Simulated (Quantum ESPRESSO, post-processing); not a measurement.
# 1T-NiSe2, 1 layer: vacuum convergence, part 2 of 2

Aim: how far one choice must go before the vacuum level and the energy of 1T-NiSe2, 1 layer stand still, and what it costs.

Quantum ESPRESSO 7.5; plane-wave DFT, PBE, PseudoDojo norm-conserving pseudopotentials.

So far. Step 3 (Potential by pp.x): Inside the slab this potential holds the local part of the pseudopotentials, which can be repulsive at the nuclei; only its value in the vacuum has a meaning of its own. Step 5 (Potential by pp.x): Counted from each run's own zero (the valence top), the vacuum level differs from the first run's by +0 meV.

**6. Ground state: 14 Å of vacuum**

c4.in reads:

```
&control
  prefix = 'c4'
  outdir = './out'
  pseudo_dir = './pseudo'
  calculation = 'scf'
  tprnfor = .true.
/
&system
  ibrav = 0
  nat = 3
  ntyp = 2
  ecutwfc = 90
  ecutrho = 360
  occupations = 'smearing'
  smearing = 'fd'
  degauss = 0.004
/
&electrons
  conv_thr = 1e-07
  mixing_beta = 0.4
  electron_maxstep = 120
  mixing_mode = 'local-TF'
/
ATOMIC_SPECIES
  Se  78.9710  Se.dojo-sr-pbe-0.4.1-standard.upf
  Ni  58.6934  Ni.dojo-sr-pbe-0.4.1-standard.upf
CELL_PARAMETERS angstrom
  3.55000000000000 0.00000000000000 0.00000000000000
  -1.77500000000000 3.07439018343476 0.00000000000000
  0.00000000000000 0.00000000000000 16.24148403221318
ATOMIC_POSITIONS crystal
  Se  0.666666666667 0.333333333333 0.430995097869
  Ni  0.000000000000 0.000000000000 0.500000000000
  Se  0.333333333333 0.666666666667 0.569004902131
K_POINTS automatic
  12 12 1 0 0 0
```

Launch:

```console
OMP_NUM_THREADS=1 mpirun -n 4 pw.x -nk 4 -in c4.in > c4.out
```

The log of the run:

```text
[banner, memory and clock lines left out]
Program PWSCF v.7.5 starts
[...]
Message from routine setup:
[...]
number of electrons       =        50.00
     number of Kohn-Sham states=           30
     kinetic-energy cutoff     =      90.0000  Ry
     charge density cutoff     =     360.0000  Ry
[...]
number of k points=    19  Fermi-Dirac smearing, width (Ry)=  0.0040
[...]
Dense  grid:   137843 G-vectors     FFT dimensions: (  45,  45, 192)
[...]
negative rho (up, down):  1.235E-05 0.000E+00
     Starting wfcs are   28 randomized atomic wfcs +    2 random wfcs
[...]
estimated scf accuracy    <       0.62145247 Ry
[...]
estimated scf accuracy    <       0.05269893 Ry
[...]
estimated scf accuracy    <       0.03120156 Ry
[...]
estimated scf accuracy    <       0.00304085 Ry
[...]
estimated scf accuracy    <       0.00184274 Ry
[...]
estimated scf accuracy    <       0.00061618 Ry
[...]
estimated scf accuracy    <       0.00032503 Ry
[...]
estimated scf accuracy    <       0.00010487 Ry
[...]
negative rho (up, down):  3.035E-05 0.000E+00
[...]
estimated scf accuracy    <       0.00001883 Ry
[...]
negative rho (up, down):  1.663E-06 0.000E+00
[...]
estimated scf accuracy    <       0.00000502 Ry
[...]
estimated scf accuracy    <       0.00000024 Ry
[...]
the Fermi energy is     0.4587 ev
!    total energy              =    -820.56543265 Ry
     estimated scf accuracy    <       0.00000007 Ry
     smearing contrib. (-TS)   =      -0.00019356 Ry
     internal energy E=F+TS    =    -820.56523909 Ry
[...]
one-electron contribution =   -2997.92360751 Ry
     hartree contribution      =    1494.42263782 Ry
     xc contribution           =    -139.73879225 Ry
     ewald contribution        =     822.67452285 Ry
     convergence has been achieved in  12 iterations
[...]
Total force =     0.071218     Total SCF correction =     0.000290
[...]
```

The job ended after 54 s (4 MPI ranks of Arm Neoverse V2, shared host; peak memory 0.79 GiB).

Numbers from this step:

* energy at zero smearing: -11164.3601 eV
* Fermi energy: 0.4587 eV
* valence top, on the run's zero: 0.2668 eV
* conduction bottom, on the run's zero: 0.6238 eV

The program's own clock; routines nest. Time by routine:

| routine | wall time (s) | calls |
| --- | --- | --- |
| PWSCF | 53.79 | 1 |
| electrons | 51.74 | 1 |
| c_bands | 36.53 | 12 |
| cegterg | 34.21 | 60 |
| h_psi | 28.78 | 393 |
| fftw | 27.8 | 10792 |
| vloc_psi | 25.44 | 393 |
| mix_rho | 7.85 | 12 |
| sum_band | 5.9 | 12 |
| ffts | 4.74 | 1113 |
| calbec | 1.8 | 413 |
| add_vuspsi | 1.64 | 393 |
| h_psi:calbec | 1.61 | 393 |
| init_run | 1.54 | 1 |

**7. Potential by pp.x**

c4.pot.in reads:

```
&inputpp
  prefix = 'c4'
  outdir = './out'
  filplot = 'c4.pot.dat'
  plot_num = 11
/
```

Launch:

```console
OMP_NUM_THREADS=1 mpirun -n 4 pp.x -in c4.pot.in > c4.pot.out
```

The job ended after 0.81 s (4 MPI ranks; peak memory 0.14 GiB).

Counted from each run's own zero (the valence top), the vacuum level differs from the first run's by +1 meV.

**8. Ground state: 12 Å of vacuum**

c6.in, as its differences from the input of step 6:

```diff
@@ -1,3 +1,3 @@
 &control
-  prefix = 'c4'
+  prefix = 'c6'
   outdir = './out'
@@ -29,7 +29,7 @@
   -1.77500000000000 3.07439018343476 0.00000000000000
-  0.00000000000000 0.00000000000000 16.24148403221318
+  0.00000000000000 0.00000000000000 14.24148403221318
 ATOMIC_POSITIONS crystal
-  Se  0.666666666667 0.333333333333 0.430995097869
+  Se  0.666666666667 0.333333333333 0.421304408054
   Ni  0.000000000000 0.000000000000 0.500000000000
-  Se  0.333333333333 0.666666666667 0.569004902131
+  Se  0.333333333333 0.666666666667 0.578695591946
 K_POINTS automatic
```

Launch:

```console
OMP_NUM_THREADS=1 mpirun -n 4 pw.x -nk 4 -in c6.in > c6.out
```

The log of the run:

```text
[banner, memory and clock lines left out]
Program PWSCF v.7.5 starts
[...]
Message from routine setup:
[...]
number of electrons       =        50.00
     number of Kohn-Sham states=           30
     kinetic-energy cutoff     =      90.0000  Ry
     charge density cutoff     =     360.0000  Ry
[...]
number of k points=    19  Fermi-Dirac smearing, width (Ry)=  0.0040
[...]
Dense  grid:   121045 G-vectors     FFT dimensions: (  45,  45, 180)
[...]
negative rho (up, down):  6.676E-06 0.000E+00
     Starting wfcs are   28 randomized atomic wfcs +    2 random wfcs
[...]
estimated scf accuracy    <       0.62157674 Ry
[...]
estimated scf accuracy    <       0.05417535 Ry
[...]
estimated scf accuracy    <       0.03114757 Ry
[...]
estimated scf accuracy    <       0.00293509 Ry
[...]
estimated scf accuracy    <       0.00183528 Ry
[...]
estimated scf accuracy    <       0.00054004 Ry
[...]
estimated scf accuracy    <       0.00030175 Ry
[...]
estimated scf accuracy    <       0.00009224 Ry
[...]
estimated scf accuracy    <       0.00002661 Ry
[...]
estimated scf accuracy    <       0.00000430 Ry
[...]
estimated scf accuracy    <       0.00000019 Ry
[...]
the Fermi energy is     1.2069 ev
!    total energy              =    -820.56543159 Ry
     estimated scf accuracy    <       0.00000005 Ry
     smearing contrib. (-TS)   =      -0.00019367 Ry
     internal energy E=F+TS    =    -820.56523791 Ry
[...]
one-electron contribution =   -2514.10873709 Ry
     hartree contribution      =    1253.89081179 Ry
     xc contribution           =    -139.73898832 Ry
     ewald contribution        =     579.39167571 Ry
     convergence has been achieved in  12 iterations
[...]
Total force =     0.071258     Total SCF correction =     0.000367
[...]
```

It took 50 s on 4 MPI ranks; peak memory 0.73 GiB; 3.3 min of CPU time.

Read from the output:

| Property | Result |
| --- | --- |
| free energy | -11164.3614 eV |
| Fermi energy | 1.207 eV |
| valence top, on the run's zero | 1.015 eV |
| conduction bottom, on the run's zero | 1.372 eV |
| gap by band count | 0.3569 eV |

The program's own clock; routines nest. Time by routine:

| routine | wall time (s) | calls |
| --- | --- | --- |
| PWSCF | 49.79 | 1 |
| electrons | 47.87 | 1 |
| c_bands | 33.84 | 12 |
| cegterg | 31.38 | 60 |
| h_psi | 26.8 | 372 |
| fftw | 26.33 | 10704 |
| vloc_psi | 23.92 | 372 |
| mix_rho | 6.92 | 12 |
| sum_band | 5.68 | 12 |
| ffts | 4.33 | 1053 |
| calbec | 1.55 | 392 |
| init_run | 1.46 | 1 |
| add_vuspsi | 1.41 | 372 |
| h_psi:calbec | 1.38 | 372 |

**9. Electrostatic potential**

c6.pot.in reads:

```
&inputpp
  prefix = 'c6'
  outdir = './out'
  filplot = 'c6.pot.dat'
  plot_num = 11
/
```

Launch:

```console
OMP_NUM_THREADS=1 mpirun -n 4 pp.x -in c6.pot.in > c6.pot.out
```

The job ended after 0.8 s (4 MPI ranks; peak memory 0.14 GiB; 2.9 s of CPU time).

Numbers from this step:

| Quantity | Value |
| --- | --- |
| potential in the middle of the vacuum, over the valence top | 5.056 eV |

Counted from each run's own zero (the valence top), the vacuum level differs from the first run's by -0 meV.

**10. SCF with pw.x: 10 Å of vacuum**

c8.in, as its differences from the input of step 8:

```diff
@@ -1,3 +1,3 @@
 &control
-  prefix = 'c6'
+  prefix = 'c8'
   outdir = './out'
@@ -29,7 +29,7 @@
   -1.77500000000000 3.07439018343476 0.00000000000000
-  0.00000000000000 0.00000000000000 14.24148403221318
+  0.00000000000000 0.00000000000000 12.24148403221318
 ATOMIC_POSITIONS crystal
-  Se  0.666666666667 0.333333333333 0.421304408054
+  Se  0.666666666667 0.333333333333 0.408447210064
   Ni  0.000000000000 0.000000000000 0.500000000000
-  Se  0.333333333333 0.666666666667 0.578695591946
+  Se  0.333333333333 0.666666666667 0.591552789936
 K_POINTS automatic
```

Launch:

```console
OMP_NUM_THREADS=1 mpirun -n 4 pw.x -nk 4 -in c8.in > c8.out
```

The log of the run:

```text
[banner, memory and clock lines left out]
Program PWSCF v.7.5 starts
[...]
Message from routine setup:
[...]
number of electrons       =        50.00
     number of Kohn-Sham states=           30
     kinetic-energy cutoff     =      90.0000  Ry
     charge density cutoff     =     360.0000  Ry
[...]
number of k points=    19  Fermi-Dirac smearing, width (Ry)=  0.0040
[...]
Dense  grid:   103957 G-vectors     FFT dimensions: (  45,  45, 144)
[...]
negative rho (up, down):  1.692E-07 0.000E+00
     Starting wfcs are   28 randomized atomic wfcs +    2 random wfcs
[...]
estimated scf accuracy    <       0.62175284 Ry
[...]
estimated scf accuracy    <       0.05263014 Ry
[...]
estimated scf accuracy    <       0.02975786 Ry
[...]
estimated scf accuracy    <       0.00278500 Ry
[...]
estimated scf accuracy    <       0.00145820 Ry
[...]
estimated scf accuracy    <       0.00041580 Ry
[...]
estimated scf accuracy    <       0.00021131 Ry
[...]
estimated scf accuracy    <       0.00005901 Ry
[...]
estimated scf accuracy    <       0.00001827 Ry
[...]
estimated scf accuracy    <       0.00000547 Ry
[...]
estimated scf accuracy    <       0.00000011 Ry
[...]
the Fermi energy is     2.2004 ev
!    total energy              =    -820.56541557 Ry
     estimated scf accuracy    <       0.00000003 Ry
     smearing contrib. (-TS)   =      -0.00019362 Ry
     internal energy E=F+TS    =    -820.56522195 Ry
[...]
one-electron contribution =   -2038.10722390 Ry
     hartree contribution      =    1017.71212579 Ry
     xc contribution           =    -139.73858409 Ry
     ewald contribution        =     339.56846026 Ry
     convergence has been achieved in  12 iterations
[...]
Total force =     0.071301     Total SCF correction =     0.000851
[...]
```

Run time: 40 s. Hardware: 4 MPI ranks; peak memory 0.63 GiB.

Numbers from this step:

| Quantity | Value |
| --- | --- |
| free energy | -11164.3612 eV |
| energy at zero smearing | -11164.3599 eV |
| Fermi energy | 2.200 eV |
| valence top, on the run's zero | 2.008 eV |
| conduction bottom, on the run's zero | 2.366 eV |
| gap by band count | 0.3571 eV |

The program's own clock; routines nest. Time by routine:

| routine | wall time (s) | calls |
| --- | --- | --- |
| PWSCF | 39.07 | 1 |
| electrons | 37.46 | 1 |
| c_bands | 26.54 | 12 |
| cegterg | 24.49 | 60 |
| h_psi | 20.61 | 302 |
| fftw | 20.1 | 10622 |
| vloc_psi | 18.22 | 302 |
| mix_rho | 5.39 | 12 |
| sum_band | 4.36 | 12 |
| ffts | 3.27 | 1019 |
| calbec | 1.3 | 322 |
| init_run | 1.22 | 1 |
| add_vuspsi | 1.17 | 302 |
| h_psi:calbec | 1.15 | 302 |

**11. Electrostatic potential**

c8.pot.in reads:

```
&inputpp
  prefix = 'c8'
  outdir = './out'
  filplot = 'c8.pot.dat'
  plot_num = 11
/
```

Launch:

```console
OMP_NUM_THREADS=1 mpirun -n 4 pp.x -in c8.pot.in > c8.pot.out
```

Elapsed: 0.76 s, on 4 MPI ranks; peak memory 0.14 GiB; 2.8 s of CPU time.

Read from the output:

| Quantity | Value |
| --- | --- |
| potential in the middle of the vacuum, over the valence top | 5.053 eV |

Counted from each run's own zero (the valence top), the vacuum level differs from the first run's by -3 meV.

**12. SCF with pw.x: 8 Å of vacuum**

c10.in, as its differences from the input of step 10:

```diff
@@ -1,3 +1,3 @@
 &control
-  prefix = 'c8'
+  prefix = 'c10'
   outdir = './out'
@@ -29,7 +29,7 @@
   -1.77500000000000 3.07439018343476 0.00000000000000
-  0.00000000000000 0.00000000000000 12.24148403221318
+  0.00000000000000 0.00000000000000 10.24148403221318
 ATOMIC_POSITIONS crystal
-  Se  0.666666666667 0.333333333333 0.408447210064
+  Se  0.666666666667 0.333333333333 0.390568396867
   Ni  0.000000000000 0.000000000000 0.500000000000
-  Se  0.333333333333 0.666666666667 0.591552789936
+  Se  0.333333333333 0.666666666667 0.609431603133
 K_POINTS automatic
```

Launch:

```console
OMP_NUM_THREADS=1 mpirun -n 4 pw.x -nk 4 -in c10.in > c10.out
```

The log of the run:

```text
[banner, memory and clock lines left out]
Program PWSCF v.7.5 starts
[...]
Message from routine setup:
[...]
number of electrons       =        50.00
     number of Kohn-Sham states=           30
     kinetic-energy cutoff     =      90.0000  Ry
     charge density cutoff     =     360.0000  Ry
[...]
number of k points=    19  Fermi-Dirac smearing, width (Ry)=  0.0040
[...]
Dense  grid:    87039 G-vectors     FFT dimensions: (  45,  45, 120)
[...]
Starting wfcs are   28 randomized atomic wfcs +    2 random wfcs
[...]
estimated scf accuracy    <       0.62182820 Ry
[...]
estimated scf accuracy    <       0.05545886 Ry
[...]
estimated scf accuracy    <       0.02860639 Ry
[...]
estimated scf accuracy    <       0.00279119 Ry
[...]
estimated scf accuracy    <       0.00137448 Ry
[...]
estimated scf accuracy    <       0.00033503 Ry
[...]
estimated scf accuracy    <       0.00019776 Ry
[...]
estimated scf accuracy    <       0.00002261 Ry
[...]
estimated scf accuracy    <       0.00000481 Ry
[...]
estimated scf accuracy    <       0.00000120 Ry
[...]
the Fermi energy is     3.5879 ev
!    total energy              =    -820.56529374 Ry
     estimated scf accuracy    <       0.00000006 Ry
     smearing contrib. (-TS)   =      -0.00019632 Ry
     internal energy E=F+TS    =    -820.56509742 Ry
[...]
one-electron contribution =   -1574.53321039 Ry
     hartree contribution      =     788.47596186 Ry
     xc contribution           =    -139.73953971 Ry
     ewald contribution        =     105.23169081 Ry
     convergence has been achieved in  11 iterations
[...]
Total force =     0.071171     Total SCF correction =     0.001147
[...]
```

It took 29 s on 4 MPI ranks; peak memory 0.55 GiB; 1.9 min of CPU time.

Numbers from this step:

* free energy: -11164.3596 eV
* energy at zero smearing: -11164.3582 eV
* Fermi energy: 3.588 eV
* valence top, on the run's zero: 3.397 eV
* conduction bottom, on the run's zero: 3.753 eV
* gap by band count: 0.3567 eV

The program's own clock; routines nest. Time by routine:

| routine | wall time (s) | calls |
| --- | --- | --- |
| PWSCF | 28.36 | 1 |
| electrons | 26.97 | 1 |
| c_bands | 19.56 | 11 |
| cegterg | 17.72 | 55 |
| h_psi | 14.97 | 240 |
| fftw | 14.75 | 9450 |
| vloc_psi | 13.23 | 240 |
| sum_band | 3.29 | 11 |
| mix_rho | 3.21 | 11 |
| ffts | 1.94 | 735 |
| init_run | 1.04 | 1 |
| calbec | 0.96 | 260 |
| v_of_rho | 0.86 | 12 |
| add_vuspsi | 0.85 | 240 |

**13. Potential by pp.x**

c10.pot.in reads:

```
&inputpp
  prefix = 'c10'
  outdir = './out'
  filplot = 'c10.pot.dat'
  plot_num = 11
/
```

Launch:

```console
OMP_NUM_THREADS=1 mpirun -n 4 pp.x -in c10.pot.in > c10.pot.out
```

It took 0.74 s on 4 MPI ranks; peak memory 0.14 GiB; 2.7 s of CPU time.

Read from the output:

| Item | Value |
| --- | --- |
| potential in the middle of the vacuum, over the valence top | 5.034 eV |

Counted from each run's own zero (the valence top), the vacuum level differs from the first run's by -23 meV.

**14. The series side by side**

All levels:

| level | vacuum level over the valence top (eV) | its change from the first (meV) | energy from the first (meV an atom) | SCF iterations | wall time (s) | peak memory (GiB) | CPU time (s) |
| --- | --- | --- | --- | --- | --- | --- | --- |
| 24 Å of vacuum | 5.057 | 0 | 0 | 15 | 116.5 | 1.16 | 465.7 |
| 18 Å of vacuum | 5.057 | 0.3613 | -0.003537 | 13 | 76.34 | 0.97 | 305.1 |
| 14 Å of vacuum | 5.057 | 0.7897 | 0.001134 | 12 | 54.3 | 0.79 | 216.9 |
| 12 Å of vacuum | 5.056 | -0.2178 | 0.006191 | 12 | 50.3 | 0.73 | 200.9 |
| 10 Å of vacuum | 5.053 | -3.239 | 0.07873 | 12 | 39.59 | 0.63 | 158.1 |
| 8 Å of vacuum | 5.034 | -22.76 | 0.6374 | 11 | 28.88 | 0.55 | 115.2 |

**15. Results**

```yaml
vacuum_level_over_the_valence_top_24_a_of_vacuum: 5.057 eV
cheapest_step_of_the_main_series_that_with_all_steps_before_it_keeps_the_vacuum_level_within_20_mev_of_the_first: 10 Å of vacuum: -3 meV, 2.6 min of CPU time against 7.8 min
setting_with_the_largest_shift_of_the_level: 8 Å of vacuum: -23 meV
```

In words: The cheapest step of the main series that, with all steps before it, keeps the vacuum level within 20 meV of the first is 10 Å of vacuum: -3 meV, 2.6 min of CPU time against 7.8 min. Over the series the energy moves by up to 0.637 meV an atom and the vacuum level by up to 23 meV. The level is read in the middle of the vacuum, where a short gap still holds the tails of both faces. The times come from a shared host and are rough. Peak memory is sampled during the run and can miss the peak. The geometry is as built, not relaxed.

[Logs are printed without paths, hosts, clocks, repeated set-up lines and the standing remarks that a program may print on its own settings, such as how far it seeks lower states.]

[Hosts, paths, dates, database ids (printed as entryN), source tags and the programs' standing remarks are cut or masked in the printed files.]

[Maps of the electrostatic potential energy from the unnamed code leave out the sawtooth potential of an applied field or a dipole correction, so their vacuum need not be flat; planar profiles and work functions include it.]
